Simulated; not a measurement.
# Simulated STM of Ir(110) with every second atom of each close-packed row removed, part 2 of 3

Aim: Tersoff-Hamann images and vacuum spectra of Ir(110) with every second atom of each close-packed row removed.

Plane-wave DFT, LDA, built-in PAW (the session's first sound run).

So far, work function, upper face (eV): step 2 (relaxing the slab) 5.16.

### Step 3. Images and spectra

This step: plane-wave DFT, LDA, built-in PAW; Tersoff-Hamann images.

In the Tersoff-Hamann model the current follows the density of the states between the Fermi level and the bias, at the tip's place. That density is a faint tail, so the mesh is dense, empty bands are added and converged tightly, and narrow windows give the spectrum.

input.yaml reads:

```yaml
crystal:
  lattice:
    - [3.84, 0.0, 0.0]
    - [0.0, 5.4305800795, 0.0]
    - [0.0, 0.0, 22.4305800795]
  atoms:
    - { symbol: Ir, position: [0.0, 0.0, 0.3789469541] }
    - { symbol: Ir, position: [0.0, 0.5, 0.3789469541] }
    - { symbol: Ir, position: [0.5, 0.25, 0.4394734771] }
    - { symbol: Ir, position: [0.5, 0.75, 0.4394734771] }
    - { symbol: Ir, position: [0.0, 0.0, 0.4954182042] }
    - { symbol: Ir, position: [0.0, 0.5, 0.4960970915] }
    - { symbol: Ir, position: [0.5, 0.2559284437, 0.5574846737] }
    - { symbol: Ir, position: [0.5, 0.7440715563, 0.5574846737] }
    - { symbol: Ir, position: [0.0, 0.0, 0.6070377388] }
kpoints:
  mp_grid: { grid: [16, 12, 1] }
hamiltonian:
  xc: lda
scf:
  occupations: { method: fermi_dirac, width: 0.05 }
  convergence: { dr2_threshold: 1.0e-09 }
  n_extra_bands: 20
efield:
  axis: 3
  dipole_correction: true
  ramp_position: 0.97
  ramp_width: 0.06
output:
  band_densities:
    - { e_range: [-0.05, 0] }
    - { e_range: [-0.4, 0] }
    - { e_range: [-1.2, 0] }
    - { e_range: [0, 0.05] }
    - { e_range: [0, 0.4] }
    - { e_range: [0, 1.2] }
    - { e_range: [-2.0, -1.8] }
    - { e_range: [-1.8, -1.6] }
    - { e_range: [-1.6, -1.4] }
    - { e_range: [-1.4, -1.2] }
    - { e_range: [-1.2, -1.0] }
    - { e_range: [-1.0, -0.8] }
    - { e_range: [-0.8, -0.6] }
    - { e_range: [-0.6, -0.4] }
    - { e_range: [-0.4, -0.2] }
    - { e_range: [-0.2, 0.0] }
    - { e_range: [0.0, 0.2] }
    - { e_range: [0.2, 0.4] }
    - { e_range: [0.4, 0.6] }
    - { e_range: [0.6, 0.8] }
    - { e_range: [0.8, 1.0] }
    - { e_range: [1.0, 1.2] }
    - { e_range: [1.2, 1.4] }
    - { e_range: [1.4, 1.6] }
    - { e_range: [1.6, 1.8] }
    - { e_range: [1.8, 2.0] }
  band_residual_tolerance: 0.0001
  dos: { projected: true, e_range: [-5, 4] }
  write_potential: true
  write_density: true
  volumetric_format: npy
```

Started as:

```
> dft run input.yaml --threads 4 --pin off --max-ram 6144MiB --backend cpu --events-out ev --progress --plain --runs-dir out
```

Numbers of over 12 decimals in the logs are rounded to 6 here.

What it wrote:

```text
[...]
Crystal: 9 atoms, lattice volume = 467.754 Å³
Basis set: ecut = 420 eV, 9141 PW (Γ)
Bands: 97, of which v1, the nominal top of the filled ones, is band 77 counted from 1 (76 counted from 0)
Symmetry: 4 space group operations
[...]
k-points: 63 of 192
[...]
SCF iter   1: F=—  HF=-104960.032217 eV  |F-HF|=—  |Δ(HF+E_count)|=         —  Δρ=8.25e-3  dr2=1.92e0  ethr=1.77e-3  p=-0.009 e·Å  D=-3.41e-3 V/Å  ΔV_dip=0.08 eV  dr2_dipole=5.56e-1  V_vac-E_F(+/−)=5.10/5.03 eV  ⟨swp⟩=8.1  Hψ=27261  notcnv=0  defer=158
[...]
SCF iter  12: F=-104959.986701 eV  HF=-104959.986701 eV  |F-HF|=1.46e-10  |Δ(HF+E_count)|=   1.46e-9  Δρ=1.14e-7  dr2=1.64e-10  ethr=1.00e-12  p=0.006 e·Å  D=2.36e-3 V/Å  ΔV_dip=-0.05 eV  dr2_dipole=9.81e-12  V_vac-E_F(+/−)=5.17/5.23 eV  ⟨swp⟩=19.3  Hψ=21835  notcnv=0
SCF 1 converged in 12 iterations: F = -104959.986701 eV  dr2 = 1.64e-10
[...]
NSCF: frozen V_eff on 2 k-points
efield: sawtooth ramp at fractional position 0.9700 (kept from the solve that this one continues, or follows in the run), width 0.0600; the density the first Hamiltonian is built on has a dipole p = 0.006 e·Å; the dipole correction subtracts the counter field D = 2.36e-3 V/Å, which shifts the + side's vacuum level by -0.05 eV against the − side's; the planar-averaged density in the ramp window peaks in size at 2.9e-7 e/Å³
[...]
SCF converged after 12 iterations
Free energy (F): -104959.986701 eV
[...]
Internal energy: -104959.874821 eV  (E = F + TS)
E sigma→0 (E₀):  -104959.930761 eV
Entropy (-TS):   -0.111880 eV (-12.431 meV/atom)
Fermi energy:    3.082152 eV
Dipole field:    D = 0.002366 V/Å  (p = 0.006117 e·Å, saw-weighted, corrected)
Work function:   Φ+ = 5.1729 eV   Φ− = 5.2260 eV
[...]
--- Band table (eV; the first three rows and the last of 63) ---
  k-point 0: bands = [... 73 lower, 2.8986, 2.9694, 3.2855, 3.4620, 3.7228, 3.7652, 3.8115, 3.8346, ... 16 higher]
  k-point 1: bands = [... 73 lower, 2.9285, 2.9475, 3.2723, 3.4194, 3.7371, 3.7446, 3.7666, 3.8126, ... 16 higher]
  k-point 2: bands = [... 73 lower, 2.8843, 2.8949, 3.2649, 3.3074, 3.5491, 3.7335, 3.7815, 3.8018, ... 16 higher]
  k-point 62: bands = [... 73 lower, 2.1607, 2.1939, 2.5361, 2.6239, 2.9354, 3.0823, 3.2221, 3.6870, ... 16 higher]
--- Band densities, each state counted as filled ---
  window                                       electrons  max residual (eV)  cut levels
  e_range: [-0.05, 0]                           0.885417             4.6e-6           0
  e_range: [-0.4, 0]                            5.697917             4.6e-6           0
  e_range: [-1.2, 0]                           16.239583             4.6e-6           0
  e_range: [0, 0.05]                            0.531250             9.3e-6           0
  e_range: [0, 0.4]                             5.656250             2.1e-5           0
  e_range: [0, 1.2]                            14.968750             4.4e-5           0
  e_range: [-2, -1.8]                           2.656250             2.9e-6           0
  e_range: [-1.8, -1.6]                         2.197917             2.8e-6           0
  e_range: [-1.6, -1.4]                         1.760417             3.0e-6           0
  e_range: [-1.4, -1.2]                         1.906250             3.0e-6           0
  e_range: [-1.2, -1]                           2.875000             3.0e-6           0
  e_range: [-1, -0.8]                           3.010417             2.9e-6           0
  e_range: [-0.8, -0.6]                         2.479167             2.8e-6           0
  e_range: [-0.6, -0.4]                         2.177083             2.7e-6           0
  e_range: [-0.4, -0.2]                         2.843750             2.8e-6           0
  e_range: [-0.2, 0]                            2.854167             4.6e-6           0
  e_range: [0, 0.2]                             2.802083             2.0e-5           0
  e_range: [0.2, 0.4]                           2.854167             2.1e-5           0
  e_range: [0.4, 0.6]                           2.072917             2.9e-5           0
  e_range: [0.6, 0.8]                           2.541667             4.4e-5           0
  e_range: [0.8, 1]                             2.791667             2.9e-5           0
  e_range: [1, 1.2]                             1.906250             2.1e-5           0
  e_range: [1.2, 1.4]                           1.020833             2.1e-5           0
  e_range: [1.4, 1.6]                           0.885417             1.8e-5           0
  e_range: [1.6, 1.8]                           0.718750             2.5e-5           0
  e_range: [1.8, 2]                             0.468750             2.4e-5           0
```

Elapsed: 65 s, on 4 threads of INTEL XEON PLATINUM 8581C at 2.10GHz (Emerald Rapids), shared host; peak memory 3.1 GiB.

Numbers from this step:

* energy at zero smearing: -104959.9308 eV
* work function, upper face: 5.173 eV
* work function, lower face: 5.226 eV
* dipole along the normal: 0.006117 e·Å
* decay constant at -0.05 V: 1.343 Å⁻¹
* decay constant at -0.4 V: 1.291 Å⁻¹
* decay constant at -1.2 V: 1.324 Å⁻¹
* decay constant at +0.05 V: 1.239 Å⁻¹
* decay constant at +0.4 V: 1.253 Å⁻¹
* decay constant at +1.2 V: 1.148 Å⁻¹
* step between the vacuum levels: -0.05308 eV

Tip height over the top atom over a1 and a2. Constant current at the density 4.336e-08 e/Å^3, sample bias +0.05 V.

Values in Å, 12 rows by 16 columns, each cell a mean:
```
5.16 5.16 5.16 5.17 5.17 5.17 5.17 5.17 5.17 5.17 5.17 5.17 5.17 5.17 5.16 5.16
5.11 5.11 5.11 5.11 5.11 5.11 5.12 5.12 5.12 5.12 5.12 5.11 5.11 5.11 5.11 5.11
5.01 5.01 5.02 5.02 5.02 5.02 5.02 5.02 5.02 5.02 5.02 5.02 5.02 5.02 5.02 5.01
4.87 4.87 4.87 4.87 4.87 4.88 4.88 4.88 4.88 4.88 4.88 4.87 4.87 4.87 4.87 4.87
4.73 4.73 4.73 4.73 4.73 4.73 4.74 4.74 4.74 4.74 4.74 4.73 4.73 4.73 4.73 4.73
4.64 4.64 4.64 4.64 4.64 4.64 4.64 4.64 4.64 4.64 4.64 4.64 4.64 4.64 4.64 4.64
4.68 4.68 4.68 4.69 4.69 4.69 4.69 4.69 4.69 4.69 4.69 4.69 4.69 4.69 4.68 4.68
4.81 4.82 4.82 4.82 4.82 4.82 4.82 4.82 4.82 4.82 4.82 4.82 4.82 4.82 4.82 4.81
4.95 4.95 4.96 4.96 4.96 4.96 4.96 4.96 4.96 4.96 4.96 4.96 4.96 4.96 4.96 4.95
5.08 5.08 5.08 5.08 5.08 5.09 5.09 5.09 5.09 5.09 5.09 5.08 5.08 5.08 5.08 5.08
5.14 5.14 5.15 5.15 5.15 5.15 5.16 5.16 5.16 5.16 5.15 5.15 5.15 5.15 5.15 5.14
5.17 5.18 5.18 5.18 5.18 5.18 5.19 5.19 5.19 5.19 5.19 5.18 5.18 5.18 5.18 5.17
```
Columns: a1 from 0 to 0.963; rows upwards: a2 from 0 to 0.95.

Tip height over the top atom over a1 and a2. Constant current at the density 3.164e-07 e/Å^3, sample bias +0.4 V.

Ten even steps from '_' (4.73 Å) to '@' (5.16 Å):
```
@@@@@@@@@@@@@@@@@@@@@@@@@@@@@@@@@@@@@@@@@@@@@@@@@@@@@@
@@@@@@@@@@@@@@@@@@@@@@%%%%%%%%%%%%@@@@@@@@@@@@@@@@@@@@
%%%%%%%%%%%%%%%%%%%%%%%%%%%%%%%%%%%%%%%%%%%%%%%%%%%%%%
######################################################
********************++++++++++++++++******************
++++++++++++================================++++++++++
----------------------::::::::::::--------------------
::::::::::::::............................::::::::::::
..............____________________________............
....________________________________________________..
..............____________________________............
::::::::::::::............................::::::::::::
----------------------::::::::::::--------------------
++++++++++++================================++++++++++
********************++++++++++++++++******************
######################################################
%%%%%%%%%%%%%%%%%%%%%%%%%%%%%%%%%%%%%%%%%%%%%%%%%%%%%%
@@@@@@@@@@@@@@@@@@@@@@%%%%%%%%%%%%@@@@@@@@@@@@@@@@@@@@
@@@@@@@@@@@@@@@@@@@@@@@@@@@@@@@@@@@@@@@@@@@@@@@@@@@@@@
@@@@@@@@@@@@@@@@@@@@@@@@@@@@@@@@@@@@@@@@@@@@@@@@@@@@@@
```
Columns: a1 from 0 to 0.963; rows upwards: a2 from 0 to 0.95.

Tip height over the top atom over a1 and a2. Constant current at the density 5.284e-06 e/Å^3, sample bias +1.2 V.

Ten even steps from '_' (4.66 Å) to '@' (5.21 Å):
```
@@@@@@@@@@@@@@@@%%%%%%%%%%%%%%%%%%%%%%%%@@@@@@@@@@@@@@
@@@@@@@@@@@@%%%%%%%%%%############%%%%%%%%%%@@@@@@@@@@
%%%%%%%%%%%%%%############################%%%%%%%%%%%%
################************************##############
**************++++++++++++++++++++++++++++************
++++++++++++==========------------==========++++++++++
======------------::::::::::::::::::::------------====
::::::::::::::::........................::::::::::::::
................________________________..............
............________________________________..........
................________________________..............
::::::::::::::::........................::::::::::::::
======------------::::::::::::::::::::------------====
++++++++++++==========------------==========++++++++++
**************++++++++++++++++++++++++++++************
################************************##############
%%%%%%%%%%%%%%############################%%%%%%%%%%%%
@@@@@@@@@@@@%%%%%%%%%%############%%%%%%%%%%@@@@@@@@@@
@@@@@@@@@@@@@@@@%%%%%%%%%%%%%%%%%%%%%%%%@@@@@@@@@@@@@@
@@@@@@@@@@@@@@@@%%%%%%%%%%%%%%%%%%%%%%%%@@@@@@@@@@@@@@
```
Columns: a1 from 0 to 0.963; rows upwards: a2 from 0 to 0.95.

Tip height over the top atom over a1 and a2. Constant current at the density 9.498e-07 e/Å^3, sample bias -1.2 V.

Ten even steps from '0' (4.79 Å) to '9' (5.13 Å):
```
999999999999999999999999999
999999999888888888899999999
888888888888888888888888888
777777777777777777777777777
666666666555555555566666666
555544444444444444444444555
333333333222222222233333333
222221111111111111111112222
111100000000000000000000111
000000000000000000000000000
111100000000000000000000111
222221111111111111111112222
333333333222222222233333333
555544444444444444444444555
666666666555555555566666666
777777777777777777777777777
888888888888888888888888888
999999999888888888899999999
999999999999999999999999999
999999999999999999999999999
```
Columns: a1 from 0 to 0.963; rows upwards: a2 from 0 to 0.95.

Density over a1 and a2. Constant height 5 Å over the top atom, sample bias -1.2 V.

Ten even steps from '_' (0.57 × 1e-6 e/Å³) to '@' (1.36 × 1e-6 e/Å³):
```
@@@@@@@@@@@@@@@@@@@@%%%%%%%%%%%%%%%%@@@@@@@@@@@@@@@@@@
@@@@@@%%%%%%%%%%%%%%%%%%%%%%%%%%%%%%%%%%%%%%%%%%%%@@@@
%%%%%%############################################%%%%
********************++++++++++++++++******************
++++++++++====================================++++++++
------------------------------------------------------
::::::::::::::::::....................::::::::::::::::
..................____________________................
______________________________________________________
______________________________________________________
______________________________________________________
..................____________________................
::::::::::::::::::....................::::::::::::::::
------------------------------------------------------
++++++++++====================================++++++++
********************++++++++++++++++******************
%%%%%%############################################%%%%
@@@@@@%%%%%%%%%%%%%%%%%%%%%%%%%%%%%%%%%%%%%%%%%%%%@@@@
@@@@@@@@@@@@@@@@@@@@%%%%%%%%%%%%%%%%@@@@@@@@@@@@@@@@@@
@@@@@@@@@@@@@@@@@@@@@@@@@@@@@@@@@@@@@@@@@@@@@@@@@@@@@@
```
Columns: a1 from 0 to 0.963; rows upwards: a2 from 0 to 0.95.

Local density of states 4 A over the top atom against energy, zero at the Fermi level; values in e/(Å³ eV):

| energy (eV) | mean over the cell | over Ir (atom 9) |
| --- | --- | --- |
| -1.90 | 1.9e-6 | 2.5e-6 |
| -1.70 | 1.8e-6 | 2.8e-6 |
| -1.50 | 1.3e-6 | 2.3e-6 |
| -1.30 | 4.3e-6 | 8.8e-6 |
| -1.10 | 8.7e-6 | 1.5e-5 |
| -0.90 | 1.2e-5 | 1.9e-5 |
| -0.70 | 1.1e-5 | 2.0e-5 |
| -0.50 | 9.5e-6 | 1.6e-5 |
| -0.30 | 1.5e-5 | 2.5e-5 |
| -0.10 | 1.1e-5 | 1.4e-5 |
| -0.03 | 8.6e-6 | 6.2e-6 |
| 0.03 | 1.0e-5 | 1.8e-5 |
| 0.10 | 8.5e-6 | 1.3e-5 |
| 0.30 | 1.1e-5 | 2.0e-5 |
| 0.50 | 3.5e-5 | 6.0e-5 |
| 0.70 | 7.9e-5 | 1.7e-4 |
| 0.90 | 1.0e-4 | 2.3e-4 |
| 1.10 | 3.1e-5 | 6.1e-5 |
| 1.30 | 2.1e-5 | 3.5e-5 |
| 1.50 | 1.7e-5 | 3.0e-5 |
| 1.70 | 1.3e-5 | 2.4e-5 |
| 1.90 | 1.7e-5 | 2.9e-5 |

States from 0 to 0.4 eV. The planar mean of the window's density by height over the top atom:

```csv
height over the top atom (Å),planar mean of the window's density (e/Å³)
1.50,0.00231
1.75,0.00120
2.00,6.2e-4
2.25,3.2e-4
2.50,1.7e-4
2.75,9.0e-5
3.00,4.7e-5
3.25,2.5e-5
3.50,1.3e-5
3.75,7.1e-6
4.00,3.8e-6
4.25,2.0e-6
4.50,1.1e-6
4.75,5.9e-7
5.00,3.2e-7
5.25,1.7e-7
5.50,9.2e-8
5.75,5.0e-8
6.00,2.7e-8
6.25,1.5e-8
6.50,8.1e-9
6.75,4.5e-9
7.00,2.5e-9
```

Projected DOS per atom over height of the atomic layer and energy from the Fermi level. Layers: Ir2 Ir2 Ir2 Ir2 Ir from below.

Ten even steps from '0' (0.15 states/eV) to '9' (2.41 states/eV), each cell a mean:
```
00000
00000
00000
00000
00000
00000
12221
55635
54456
75466
74268
63359
73449
52334
92445
51235
53456
66476
65564
54456
34343
36353
```
Columns: height of the atomic layer (Å) from 8.5 to 13.6 (not evenly spaced); rows upwards: energy from the Fermi level (eV) from -4.97 to 3.92.

Band density in the cb plane at fractional x = 0.000, with atoms of Ir within 0.2 Å of it.

Values in units of 1e-2 Å⁻³, 8 rows by 16 columns, each cell a mean:
```
0.0 0.0 0.0 0.0 0.1 1.2 1.3 0.3 2.8 1.3 1.3 2.9 0.2 0.0 0.0 0.0
0.0 0.0 0.0 0.0 0.0 0.3 0.3 0.1 0.5 0.3 0.3 1.1 0.2 0.0 0.0 0.0
0.0 0.0 0.0 0.0 0.1 0.6 0.7 0.1 0.8 0.4 0.1 0.1 0.0 0.0 0.0 0.0
0.0 0.0 0.0 0.0 0.3 2.1 2.5 0.4 2.2 1.4 0.1 0.0 0.0 0.0 0.0 0.0
0.0 0.0 0.0 0.0 0.3 1.8 2.0 0.3 1.9 1.1 0.1 0.0 0.0 0.0 0.0 0.0
0.0 0.0 0.0 0.0 0.1 0.3 0.3 0.1 0.5 0.2 0.1 0.2 0.1 0.0 0.0 0.0
0.0 0.0 0.0 0.0 0.0 0.5 0.6 0.1 1.1 0.6 0.7 1.8 0.2 0.0 0.0 0.0
0.0 0.0 0.0 0.0 0.0 1.2 1.4 0.2 2.6 1.1 1.1 2.5 0.2 0.0 0.0 0.0
```
Columns run along c (16.0 Å, from fractional 0.12 to 0.83 of the cell), rows up along b (5.4 Å). Atoms in or near the plane, at fractional coordinates: Ir at (0.38, 0.00), Ir at (0.38, 0.50), Ir at (0.50, 0.00), Ir at (0.50, 0.50), Ir at (0.61, 0.00).

Band density in the cb plane at fractional x = 0.000, with atoms of Ir within 0.2 Å of it.

Ten steps, logarithmic in the rise over the least value, from '0' (0.00 Å⁻³) to '9' (0.34 Å⁻³), each cell a mean:
```
00000000000124688874247787426899863210000000
00000000000124677763246676425899753100000000
00000000000122344431123343213577642100000000
00000000000122333321112222111234321000000000
00000000000124556653124554321112210000000000
00000000001235788874247777532100000000000000
00000000001246788985268777642100000000000000
00000000001235788985257777642100000000000000
00000000000134677764236665431111110000000000
00000000000123344432123443211123221000000000
00000000000112333321012222112455432100000000
00000000000123455652135555314788753100000000
00000000000124688874247777426899853200000000
00000000000124678874246776326898763210000000
```
Columns run along c (16.0 Å, from fractional 0.12 to 0.83 of the cell), rows up along b (5.4 Å). Atoms in or near the plane, at fractional coordinates: Ir at (0.38, 0.00), Ir at (0.38, 0.50), Ir at (0.50, 0.00), Ir at (0.50, 0.50), Ir at (0.61, 0.00).

[end of part 2 of 3]

[Logs are printed without paths, hosts, clocks, repeated set-up lines and the standing remarks that a program may print on its own settings, such as how far it seeks lower states.]

[Hosts, paths, dates, database ids (printed as entryN), source tags and the programs' standing remarks are cut or masked in the printed files.]
